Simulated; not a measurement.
# Au(110): dipole of the cell against applied field, fitted and tested on a withheld row

System: Au(110), 7 Au in the cell. Cell as run: a = 4.080, b = 2.885, c = 26.655 Å, angles 90.0, 90.0, 90.0°, 7 atoms. From the study “How Au(110) screens a field”.

Method: plane-wave DFT, r2SCAN, built-in PAW; screening of a field by a metal slab. The program's warnings: xc potential rough in thin density. The atoms are held at bulk positions with the tabulated experimental lattice constant.

Computed values, one withheld:

```
applied field (V/Å)  dipole of the cell (e·Å)
               -0.2                         ?
               -0.1                   -0.0737
              -0.05                   -0.0369
                  0                    0.0000
               0.05                    0.0369
                0.1                    0.0737
                0.2                    0.1475
                0.4                    0.2950
```

**Question.** What dipole of the cell should the row at applied field = -0.2 V/Å hold? Fit a suitable law to the other rows.

**Law.** In a weak field the induced dipole is proportional to the field, so the points should lie on a straight line whose intercept is the permanent dipole. In symbols, p = c0 + c1 F, with dipole of the cell in e·Å.

**Fit.** Least squares on 7 rows: the means are 0.0857143 for F and 0.0632143 for the value; the sums about the means are Sxx = 0.173571 and Sxy = 0.128001. So c1 = Sxy/Sxx = 0.737457 and c0 = 0.0632143 − c1 × 0.0857143 = 3.7037e-6.

```
applied field (V/Å)  computed       fit  computed − fit
               -0.1   -0.0737  -0.07374         0.00004
              -0.05   -0.0369  -0.03687        -0.00003
                  0    0.0000   0.00000         0.00000
               0.05    0.0369   0.03688         0.00002
                0.1    0.0737   0.07375        -0.00005
                0.2    0.1475   0.14750         0.00000
                0.4    0.2950   0.29499         0.00001
```

The slope, 0.737 e Å²/V, is the response of the cell; times 14.40 eV Å it is a polarisability volume α of 10.6 Å³. Over the cell's area of 11.77 Å², 4πα/A = 11.3 Å, which in a slab model is d (1 − 1/ε).

**Prediction.** At applied field = -0.2 V/Å the law predicts -0.14749 e·Å. The computed value is -0.1475 e·Å, within one unit of its last digit of the prediction. The row lies beyond the fitted rows, so this is an extrapolation. The miss is of the size of the rounding of the printed values.

Measured cost of this study's runs, whether or not they are used above (SCF, r2SCAN, Au, 7 atoms, k-mesh 12×18×1, cutoff 500 eV): 8 runs, 2.9 to 3.5 min each, on 4 threads of Arm Neoverse V1, shared host.

[Logs are printed without paths, hosts, clocks, repeated set-up lines and the standing remarks that a program may print on its own settings, such as how far it seeks lower states.]

[Hosts, paths, dates, database ids (printed as entryN), source tags and the programs' standing remarks are cut or masked in the printed files.]

[Maps of the electrostatic potential energy from the program leave out the sawtooth potential of an applied field or a dipole correction, so their vacuum need not be flat; planar profiles and work functions include it.]
